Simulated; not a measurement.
# Generalised stacking fault on (111) (glide set) of a Ge-Sn solid solution (48 atoms): cost and accuracy of settings

Aim: see how far forces, energy and pressure of generalised stacking fault on (111) (glide set) of a Ge-Sn solid solution (48 atoms) move when the settings change, and what each change costs. A setting counts as converged where the r.m.s. difference of forces stays under 1 % of the r.m.s. force.

Main program and level: unnamed code; Kohn-Sham DFT, PBE, PAW (set soft_2), plane waves.

### 1. The structure

The cell holds 48 atoms: 34 Ge and 14 Sn. Cell: a = 8.334 Å, b = 7.218 Å, c = 20.806 Å, α = 90.0°, β = 80.4°, γ = 90.0°. It derives from Ge and Sn. Diamond-structure Ge lattice (a = 5.8932 Å, the value set for the mixture), cell with z along [111], 2 x 1 x 2 periods; the third cell vector is tilted by 0.833 of 1/2[1-10] and lengthened by 0.1 Å, so the cell holds one fault (glide set); displaced by a Gaussian of 0.01 Å; 14 of 48 Ge sites given to Sn at random (lattice constant by Vegard's rule between Ge and Sn).

Before any run, some limits are plain. The host structure and its lattice constant were typed by rule, without a check against the phase diagram.

### 2. Plane-wave single point

This run is the reference for what follows, at a cutoff of 420 eV.

input.yaml reads:

```yaml
crystal:
  lattice:
    - [8.33424, 0.0, 0.0]
    - [0.0, 7.21767, 0.0]
    - [3.47263, 0.0, 20.51464]
  atoms:
    - { symbol: Ge, position: [0.74355, 0.50103, 0.02077] }
    - { symbol: Sn, position: [0.68837, 0.4986, 0.14553] }
    - { symbol: Sn, position: [0.67411, 0.83367, 0.1874] }
    - { symbol: Ge, position: [0.62074, 0.83482, 0.31122] }
    - { symbol: Sn, position: [0.24347, 0.50103, 0.01994] }
    - { symbol: Ge, position: [0.1909, 0.49779, 0.14474] }
    - { symbol: Ge, position: [0.17049, 0.83304, 0.18564] }
    - { symbol: Ge, position: [0.11958, 0.83305, 0.31065] }
    - { symbol: Ge, position: [0.49237, 0.99911, 0.02025] }
    - { symbol: Ge, position: [0.44011, 0.00075, 0.14518] }
    - { symbol: Sn, position: [0.42008, 0.33213, 0.1864] }
    - { symbol: Ge, position: [0.36953, 0.33385, 0.31087] }
    - { symbol: Sn, position: [0.35047, 0.6677, 0.35283] }
    - { symbol: Sn, position: [0.29963, 0.66689, 0.477] }
    - { symbol: Ge, position: [0.60279, 0.16778, 0.35196] }
    - { symbol: Ge, position: [0.55041, 0.16841, 0.47635] }
    - { symbol: Ge, position: [0.53323, 0.50112, 0.51825] }
    - { symbol: Ge, position: [0.4832, 0.49768, 0.6422] }
    - { symbol: Ge, position: [0.46295, 0.83282, 0.6847] }
    - { symbol: Ge, position: [0.41246, 0.83268, 0.80758] }
    - { symbol: Ge, position: [0.99142, 0.9994, 0.02117] }
    - { symbol: Sn, position: [0.94064, 0.998, 0.14516] }
    - { symbol: Ge, position: [0.92051, 0.33286, 0.18689] }
    - { symbol: Ge, position: [0.87003, 0.33302, 0.31095] }
    - { symbol: Ge, position: [0.85397, 0.66652, 0.35154] }
    - { symbol: Ge, position: [0.80102, 0.66918, 0.47727] }
    - { symbol: Sn, position: [0.10323, 0.16598, 0.35245] }
    - { symbol: Ge, position: [0.05133, 0.16681, 0.47619] }
    - { symbol: Ge, position: [0.03454, 0.50097, 0.51887] }
    - { symbol: Ge, position: [0.98284, 0.49984, 0.64216] }
    - { symbol: Ge, position: [0.96477, 0.83519, 0.68362] }
    - { symbol: Ge, position: [0.91113, 0.83298, 0.80869] }
    - { symbol: Ge, position: [0.28461, 0.00089, 0.51829] }
    - { symbol: Ge, position: [0.23442, 0.0002, 0.64123] }
    - { symbol: Ge, position: [0.21575, 0.33363, 0.6841] }
    - { symbol: Ge, position: [0.16266, 0.33514, 0.80907] }
    - { symbol: Ge, position: [0.14512, 0.6653, 0.85071] }
    - { symbol: Ge, position: [0.0919, 0.66656, 0.97492] }
    - { symbol: Sn, position: [0.39529, 0.16605, 0.8504] }
    - { symbol: Sn, position: [0.34457, 0.16723, 0.97492] }
    - { symbol: Sn, position: [0.78381, 0.99876, 0.51824] }
    - { symbol: Sn, position: [0.73415, 0.99976, 0.64201] }
    - { symbol: Sn, position: [0.71448, 0.3331, 0.68388] }
    - { symbol: Ge, position: [0.66286, 0.33313, 0.80772] }
    - { symbol: Sn, position: [0.64648, 0.66667, 0.84966] }
    - { symbol: Ge, position: [0.59132, 0.66691, 0.97539] }
    - { symbol: Ge, position: [0.89439, 0.16733, 0.85016] }
    - { symbol: Ge, position: [0.84582, 0.16854, 0.9739] }
kpoints:
  mp_grid: { grid: [2, 2, 1] }
hamiltonian:
  xc: pbe
scf:
  occupations: { method: gaussian, width: 0.025 }
output:
  forces: true
  stress: true
  populations: true
  dos:
    method: { smearing: { sigma: 0.08 } }
    de: 0.1
    projected: { site_lists: { Ge: [Ge], Sn: [Sn] } }
  eigenvalues: true
  write_density: true
  write_potential: true
  volumetric_format: npy
  elf: true
```

On the command line:

```bash
dft run input.yaml --threads 8 --pin off --max-ram 15872MiB --backend cpu --events-out ev --progress --plain --runs-dir out
```

Numbers of over 12 decimals in the logs are rounded to 6 here.

The log of the run:

```text
Engine: dft, x86_64-unknown-linux-gnu
Pseudopotentials: kind: paw
Pseudopotential: Ge, paw, valence charge 14, recommended cutoff 420 eV (normal), Ge.paw
Pseudopotential: Sn, paw, valence charge 14, recommended cutoff 420 eV (normal), Sn.paw
[... 5 lines on functional and potentials left out ...]
Crystal: 48 atoms, lattice volume = 1234.033 Å³
Basis set: ecut = 420 eV, 24135 PW (Γ), exchange–correlation on 120×100×288 points (8 copies of the dense FFT grid, shifted against one another)
Bands: 404, of which v1, the nominal top of the filled ones, is band 336 counted from 1 (335 counted from 0)
Symmetry: 1 space group operations
Space group: P1 (ITA 1), of the structure as read, at distance tolerance 1.1e-4 Å
k-points: 4
[... 5 lines on functional and potentials left out ...]
Initial density: superposition of atomic densities (neutral atoms: chi_scale 0, normalization atom), corrected by the library's trained network
Initial wavefunctions: pseudopotential atomic-orbital guess
Functional: x = pbe(κ = 0.804, μ = 0.219515), c = pbe(β = 0.066725)
SCF iter   1: F=—  HF=-230352.280603 eV  |F-HF|=—  |Δ(HF+E_count)|=         —  Δρ=2.60e-3  dr2=1.37e0  ethr=1.77e-3  ⟨swp⟩=6.0  Hψ=5858  notcnv=0  defer=74
preconditioner: auto → LDOS  [insulator: Δε(μ)=0.040 eV  Ē_g=21.550 eV  σ=0.025 eV  W_gap=0.74  n_scr=314 (ndim 8)  ℏωp=27.4 eV  f_vac=0.073  D(μ)=12.04/eV (n_scr^D=52)  ε∞_Penn≈2.6  β→1.0]
SCF iter   2: F=—  HF=-230352.306310 eV  |F-HF|=—  |Δ(HF+E_count)|=   2.57e-2  Δρ=2.27e-3  dr2=1.17e0  ethr=2.04e-4  ⟨swp⟩=2.5  Hψ=1920  notcnv=0  defer=234
SCF iter   3: F=—  HF=-230352.221651 eV  |F-HF|=—  |Δ(HF+E_count)|=   8.47e-2  Δρ=6.65e-4  dr2=2.47e-2  ethr=1.75e-4  ⟨swp⟩=2.5  Hψ=1630  notcnv=0  defer=234
SCF iter   4: F=—  HF=-230352.221194 eV  |F-HF|=—  |Δ(HF+E_count)|=   4.56e-4  Δρ=3.45e-4  dr2=5.23e-3  ethr=3.68e-6  ⟨swp⟩=2.0  Hψ=2732  notcnv=0  defer=234
SCF iter   5: F=—  HF=-230352.220139 eV  |F-HF|=—  |Δ(HF+E_count)|=   1.06e-3  Δρ=1.29e-4  dr2=1.86e-3  ethr=7.79e-7  ⟨swp⟩=2.0  Hψ=2702  notcnv=0  defer=234
SCF iter   6: F=—  HF=-230352.220067 eV  |F-HF|=—  |Δ(HF+E_count)|=   7.17e-5  Δρ=4.36e-5  dr2=1.09e-4  ethr=2.77e-7  ⟨swp⟩=2.0  Hψ=1621  notcnv=0  defer=234
SCF iter   7: F=—  HF=-230352.220047 eV  |F-HF|=—  |Δ(HF+E_count)|=   2.08e-5  Δρ=1.73e-5  dr2=2.07e-5  ethr=1.62e-8  ⟨swp⟩=2.0  Hψ=1712  notcnv=0  defer=234
SCF iter   8: F=—  HF=-230352.219650 eV  |F-HF|=—  |Δ(HF+E_count)|=   3.96e-4  Δρ=6.61e-6  dr2=2.03e-6  ethr=3.08e-9  ⟨swp⟩=2.0  Hψ=1954  notcnv=0  defer=234
SCF iter   9: F=—  HF=-230352.219650 eV  |F-HF|=—  |Δ(HF+E_count)|=   6.83e-8  Δρ=2.72e-6  dr2=2.45e-7  ethr=3.02e-10  ⟨swp⟩=2.0  Hψ=2111  notcnv=0  defer=234
SCF iter  10: F=-230352.219650 eV  HF=-230352.219650 eV  |F-HF|=4.65e-8  |Δ(HF+E_count)|=   1.87e-8  Δρ=1.23e-6  dr2=6.76e-8  ethr=1.49e-11  ⟨swp⟩=17.2  Hψ=13171  notcnv=0
SCF 1 converged in 10 iterations: F = -230352.219650 eV  dr2 = 6.76e-8
  greatest PAW one-centre occupation: 0.999 electrons in one spin orbital (limit 2), on the Ge atom at site 8 (counted from 0), in its partial waves of l = 2
SCF converged after 10 iterations
Free energy (F): -230352.219650 eV
Harris-Foulkes:  -230352.219650 eV  (|F-HF|=4.65e-8)
Internal energy: -230352.214683 eV  (E = F + TS)
E sigma→0 (E₀):  -230352.217166 eV
Entropy (-TS):   -0.004968 eV (-0.103 meV/atom)
Fermi energy:    8.372010 eV
--- Per-component energies (eV) ---
  E_band       = -6805.002890
  E_kinetic    = 6439.661777
  E_local      = -101196.848976  (includes V_loc(G=0)·N_el)
  E_nonlocal   = 13770.341096
  E_hartree    = 46677.978729
  E_xc         = -7926.810827
  E_vxc        = -3545.738979  (∫ρ·V_xc dr)
  E_paw        = -126595.809189  (= ΣΔE_a)
  E_vpaw       = -15628.378149  (= ΣTr[D̂ρ^β])
  E_aug_tail   = 0.010877  (compensation charges beyond the density's cutoff)
  E_ewald      = -61520.738171
  E_smearing   = -0.004968  (= −TS)
  E_closure    = -0.000000  (closes the sum)
  Σ components = -230352.219650   (vs F -230352.219650, Δ=0.00e0)
--- Forces (eV/Å), atoms counted from 1 ---
  atom   1  Ge     5.00088255    -3.11169675     1.10581497
  atom   2  Sn     1.35196257    -0.68209910    -1.21348936
  atom   3  Sn    -1.68044612     0.66526368     0.94937133
  atom   4  Ge     0.79963716     0.43993338     0.93257423
  atom   5  Sn     7.60343653    -4.63643747     4.27747335
  atom   6  Ge    -1.18810696     0.70170596     0.69993147
  atom   7  Ge     1.32244500    -0.72733188     0.49205016
  atom   8  Ge    -1.01504201    -0.56262083    -0.94852907
  atom   9  Ge     8.48101740    -6.55719278     5.03940823
  atom  10  Ge    -0.91744362    -0.88478918    -0.89548123
  atom  11  Sn    -1.28173030    -0.79283193     0.66004176
  atom  12  Ge     0.98578359    -0.57349348     0.36320367
  atom  13  Sn     0.26775550    -0.00732895    -1.83373146
  atom  14  Sn     0.11369510     0.04175354     1.74525390
[...]
atom  47  Ge     0.03410533     0.04206593    -0.05627078
  atom  48  Ge    -4.80995975     3.18452062    -2.34547595
  max |Σ_I F_I| component: 2.89e-5 eV/Å
--- Stress (GPa, compression-positive) ---
        9.049622      -3.120383       3.135465
       -3.120383       6.682057      -2.468109
        3.135465      -2.468109       6.807343
  P = ⅓ Tr σ = 7.5130 GPa (75.130 kbar)
--- Band table (eV) ---
  k-point 0: bands = ["-16.8744", "-16.8427", "-16.8083", "-16.7650", [... 388 levels ...], "12.6582", "12.9118", "12.9760", "13.0539", "13.0661", "13.1230", "13.1589", "13.2002", "13.2356", "13.3079", "13.5012", "13.5345"]
[...]
--- Löwdin populations: 48 sites ---
  site symbol       q [e]
     0     Ge     14.0480
     1     Sn     13.8271
     2     Sn     13.8145
[...]
47     Ge     13.9741
  spilling = 0.001748 (of n_electrons = 672.000000)
```

It took 27 s on 8 threads of Intel Xeon Platinum 8488C (Sapphire Rapids), shared host; peak memory 8.3 GiB; 3.4 min of CPU time.

In the SCF lines HF is the Harris–Foulkes energy and dr2 the Hartree energy of the density residual, in eV; the loop may stop once dr2 is under the threshold and the program's other checks hold. Hψ counts applications of the Hamiltonian.

Read from the output:

* free energy: -230352.2197 eV
* free energy per atom: -4799.0046 eV/atom
* SCF cycles: 10
* pressure: 7.513 GPa
* r.m.s. force component: 2.175 eV/Å
* longest force: 11.85 eV/Å
* Fermi energy: 8.372 eV
* levels partly filled by over 2 per cent: 2
* spilling of the projection: 0.001748

The r.m.s. force component of 2.2 eV/Å and the pressure of 7.5 GPa set the scale for the differences below.

### 3. Cutoff 200 eV

A lower cutoff means fewer plane waves; the question is what that does to the forces. It goes from 420 to 200 eV.

Edit input.yaml of step 2 so:

```diff
@@ -22,5 +22,3 @@
   eigenvalues: true
-  write_density: true
-  write_potential: true
-  volumetric_format: npy
-  elf: true
+basis:
+  ecutwfc: "200 eV"
```

The log of the run:

```text
Warning: basis.ecutwfc = 200 eV is below the records' recommended 420 eV, and the density's cutoff is lower with it unless basis.ecutrho_ratio is high enough to keep the records' density cutoff: compare with a run at a higher cutoff
[...]
Crystal: 48 atoms, lattice volume = 1234.033 Å³
Basis set: ecut = 200 eV, 7943 PW (Γ), exchange–correlation on 80×72×192 points (8 copies of the dense FFT grid, shifted against one another)
Bands: 404, of which v1, the nominal top of the filled ones, is band 336 counted from 1 (335 counted from 0)
Symmetry: 1 space group operations
[...]
k-points: 4
[...]
SCF iter   1: F=—  HF=-230050.440669 eV  |F-HF|=—  |Δ(HF+E_count)|=         —  Δρ=4.86e-2  dr2=1.37e1  ethr=1.77e-3  ⟨swp⟩=6.0  Hψ=6239  notcnv=0  defer=18
[...]
SCF iter  13: F=-229987.361464 eV  HF=-229987.361465 eV  |F-HF|=4.85e-8  |Δ(HF+E_count)|=   1.01e-8  Δρ=1.23e-6  dr2=6.54e-8  ethr=1.49e-11  ⟨swp⟩=10.0  Hψ=8077  notcnv=0
SCF 1 converged in 13 iterations: F = -229987.361464 eV  dr2 = 6.54e-8
[...]
SCF converged after 13 iterations
Free energy (F): -229987.361464 eV
[...]
Internal energy: -229987.351559 eV  (E = F + TS)
E sigma→0 (E₀):  -229987.356512 eV
Entropy (-TS):   -0.009906 eV (-0.206 meV/atom)
Fermi energy:    8.253933 eV
[...]
--- Forces (eV/Å), atoms counted from 1 ---
  atom   1  Ge     4.57234987    -2.76763425     1.06551681
  atom   2  Sn     1.51938091    -0.74517026    -1.24368652
  atom   3  Sn    -1.79839671     0.74563269     1.07923039
  atom   4  Ge     0.87375782     0.51656220     0.95333045
  atom   5  Sn     7.10018077    -4.20859441     4.20131960
  atom   6  Ge    -1.14677068     0.71707147     0.87825280
  atom   7  Ge     1.31075284    -0.71465490     0.47981058
  atom   8  Ge    -1.13212812    -0.63149566    -0.88174005
  atom   9  Ge     7.99995331    -6.12926625     4.95659182
  atom  10  Ge    -1.00508333    -0.82370419    -0.83228172
  atom  11  Sn    -1.47089979    -0.90504349     0.65845552
  atom  12  Ge     1.01040681    -0.61864036     0.41772589
  atom  13  Sn     0.25436598    -0.02488297    -1.99796068
  atom  14  Sn     0.04910050     0.01786144     1.93653575
[...]
atom  47  Ge     0.03593270     0.02184162    -0.14888483
  atom  48  Ge    -4.38154645     2.82615959    -2.39871607
  max |Σ_I F_I| component: 6.26e-5 eV/Å
--- Stress (GPa, compression-positive) ---
        7.506425      -3.001833       3.432732
       -3.001833       5.387592      -2.307509
        3.432732      -2.307509       5.509936
  P = ⅓ Tr σ = 6.1347 GPa (61.347 kbar)
--- Band table (eV) ---
[...]
--- Löwdin populations: 48 sites ---
  site symbol       q [e]
     0     Ge     14.0210
     1     Sn     13.7833
     2     Sn     13.7706
[...]
47     Ge     13.9349
  spilling = 0.003972 (of n_electrons = 672.000000)
```

Run time: 12 s. Hardware: 8 threads; peak memory 3.2 GiB.

The program notes that the cutoff lies under the one recommended for these potentials.

Forces differ from the reference by 164 meV/Å r.m.s., 7.6 % of their size, far over a tolerance of 1 %; the energy by +7601 meV/atom and the pressure by -1.4 GPa. The setting is coarser than the default on purpose.

### 4. Support functions high

With localised support functions most steps grow linearly with size, though the diagonalisation grows faster unless the density matrix is cut; this run measures error and cost at this size. The level high gives here a grid of 48×48×120 points and a radius of 5.27 Å.

This step: Kohn-Sham DFT, PBE, PAW (set soft_2), localised support functions (high).

input.yaml, the sections that differ from step 3:

```yaml
scf:
  occupations: { method: gaussian, width: 0.025 }
  eigensolver: { kind: { support_functions: { accuracy: high } } }
  mixing: { beta: 0.4 }
  max_iter: 150
output:
  forces: true
  stress: true
# crystal, kpoints, hamiltonian: as in step 3
# basis: removed
```

The log of the run:

```text
Warning: scf.eigensolver.kind.support_functions: disabling space-group detection — the functions' gradient is summed over unrotated k-points, so no spatial operation reduces the k-mesh or symmetrises the density; time reversal is kept, so that k and −k are solved as one point where they differ and the mesh holds both, and exact exchange and, on two spinor components, a DFT+U term hold to it where the run has them: [...]
settings of this run that can trade accuracy for cost: scf.eigensolver.kind.support_functions [...]
[...]
Crystal: 48 atoms, lattice volume = 1234.033 Å³
Basis set: ecut = 420 eV, 24135 PW (Γ), exchange–correlation on 120×120×300 points (8 copies of the dense FFT grid, shifted against one another)
Bands: 404, of which v1, the nominal top of the filled ones, is band 336 counted from 1 (335 counted from 0)
Symmetry: 1 space group operations
k-points: 4
[...]
Eigensolver: Support functions (high, 48×48×120 points, laid for a spacing of at most 0.186952 Å, radius 5.272991 Å, 0 species' potentials softened for the grid, 2 wholly corrected for its errors in the mean over positions, 2 with the egg-box correction, energy correction by stochastic trace)
[...]
SCF iter   1: F=—  HF=-230323.865806 eV  |F-HF|=—  |Δ(HF+E_count)|=         —  Δρ=2.80e-2  dr2=8.34e0  ethr=1.00e-1
[...]
SCF iter  20: F=—  HF=-230352.287787 eV  |F-HF|=—  |Δ(HF+E_count)|=   7.19e-5  Δρ=1.50e-6  dr2=5.55e-8  ethr=1.53e-11  κ⁻¹=2.6e-5(r=7)
SCF iter  21: F=-230352.287852 eV  HF=-230352.287852 eV  |F-HF|=6.55e-9  |Δ(HF+E_count)|=   6.53e-5  Δρ=8.34e-7  dr2=2.81e-8  ethr=8.26e-12
SCF 1 converged in 21 iterations: F = -230352.289553 eV  dr2 = 2.81e-8
[...]
SCF converged after 21 iterations
Stability not checked: this state was not tested for a lower state beside it, because the mixer in use, unlike msr1, does not test its closes by its own steps (another_mixer; see scf.mixing.algorithm and scf.lower_state_search)
Free energy (F): -230352.289553 eV
[...]
Internal energy: -230352.284585 eV  (E = F + TS)
E sigma→0 (E₀):  -230352.287069 eV
Entropy (-TS):   -0.004968 eV (-0.103 meV/atom)
Fermi energy:    8.371675 eV
[...]
Σ components = -230352.289553   (vs F -230352.289553, Δ=0.00e0)
--- Forces (eV/Å), atoms counted from 1 ---
  atom   1  Ge     4.99412882    -3.10612771     1.10182567
  atom   2  Sn     1.35176984    -0.68195561    -1.21345985
  atom   3  Sn    -1.68025078     0.66514775     0.94923308
  atom   4  Ge     0.79911356     0.43960874     0.93215705
[...]
atom  48  Ge    -4.80343200     3.17874218    -2.34072786
  max |Σ_I F_I| component: 2.06e-4 eV/Å
--- Stress (GPa, compression-positive) ---
        9.041014      -3.115469       3.131880
       -3.115469       6.674822      -2.464878
        3.131880      -2.464878       6.801590
  P = ⅓ Tr σ = 7.5058 GPa (75.058 kbar)
--- Band table (eV) ---
[...]
guard bands above this table: 59 of the run's 404 bands (output.publish_guard_bands: true publishes all)
[...]
```

The job ended after 3.2 min (8 threads; peak memory 5.7 GiB).

The program notes that the band table was not solved further than the SCF left it and it switched symmetry off.

Keys that differ from the reference: support_functions.accuracy = "high", scf.max_iter = 150 and scf.mixing.beta = 0.4.

Forces differ from the reference by 2.7 meV/Å r.m.s., 0.13 % of their size, well within a tolerance of 1 %; the energy by -1.5 meV/atom. It took 3.2 min and 21 cycles; the reference's time can't be set against it, since the two runs asked for unlike analyses.

(Part 1 of 3 ends here.)

[Logs are printed without paths, hosts, clocks, repeated set-up lines and the standing remarks that a program may print on its own settings, such as how far it seeks lower states.]

[Hosts, paths, dates, database ids (printed as entryN), source tags and the programs' standing remarks are cut or masked in the printed files.]
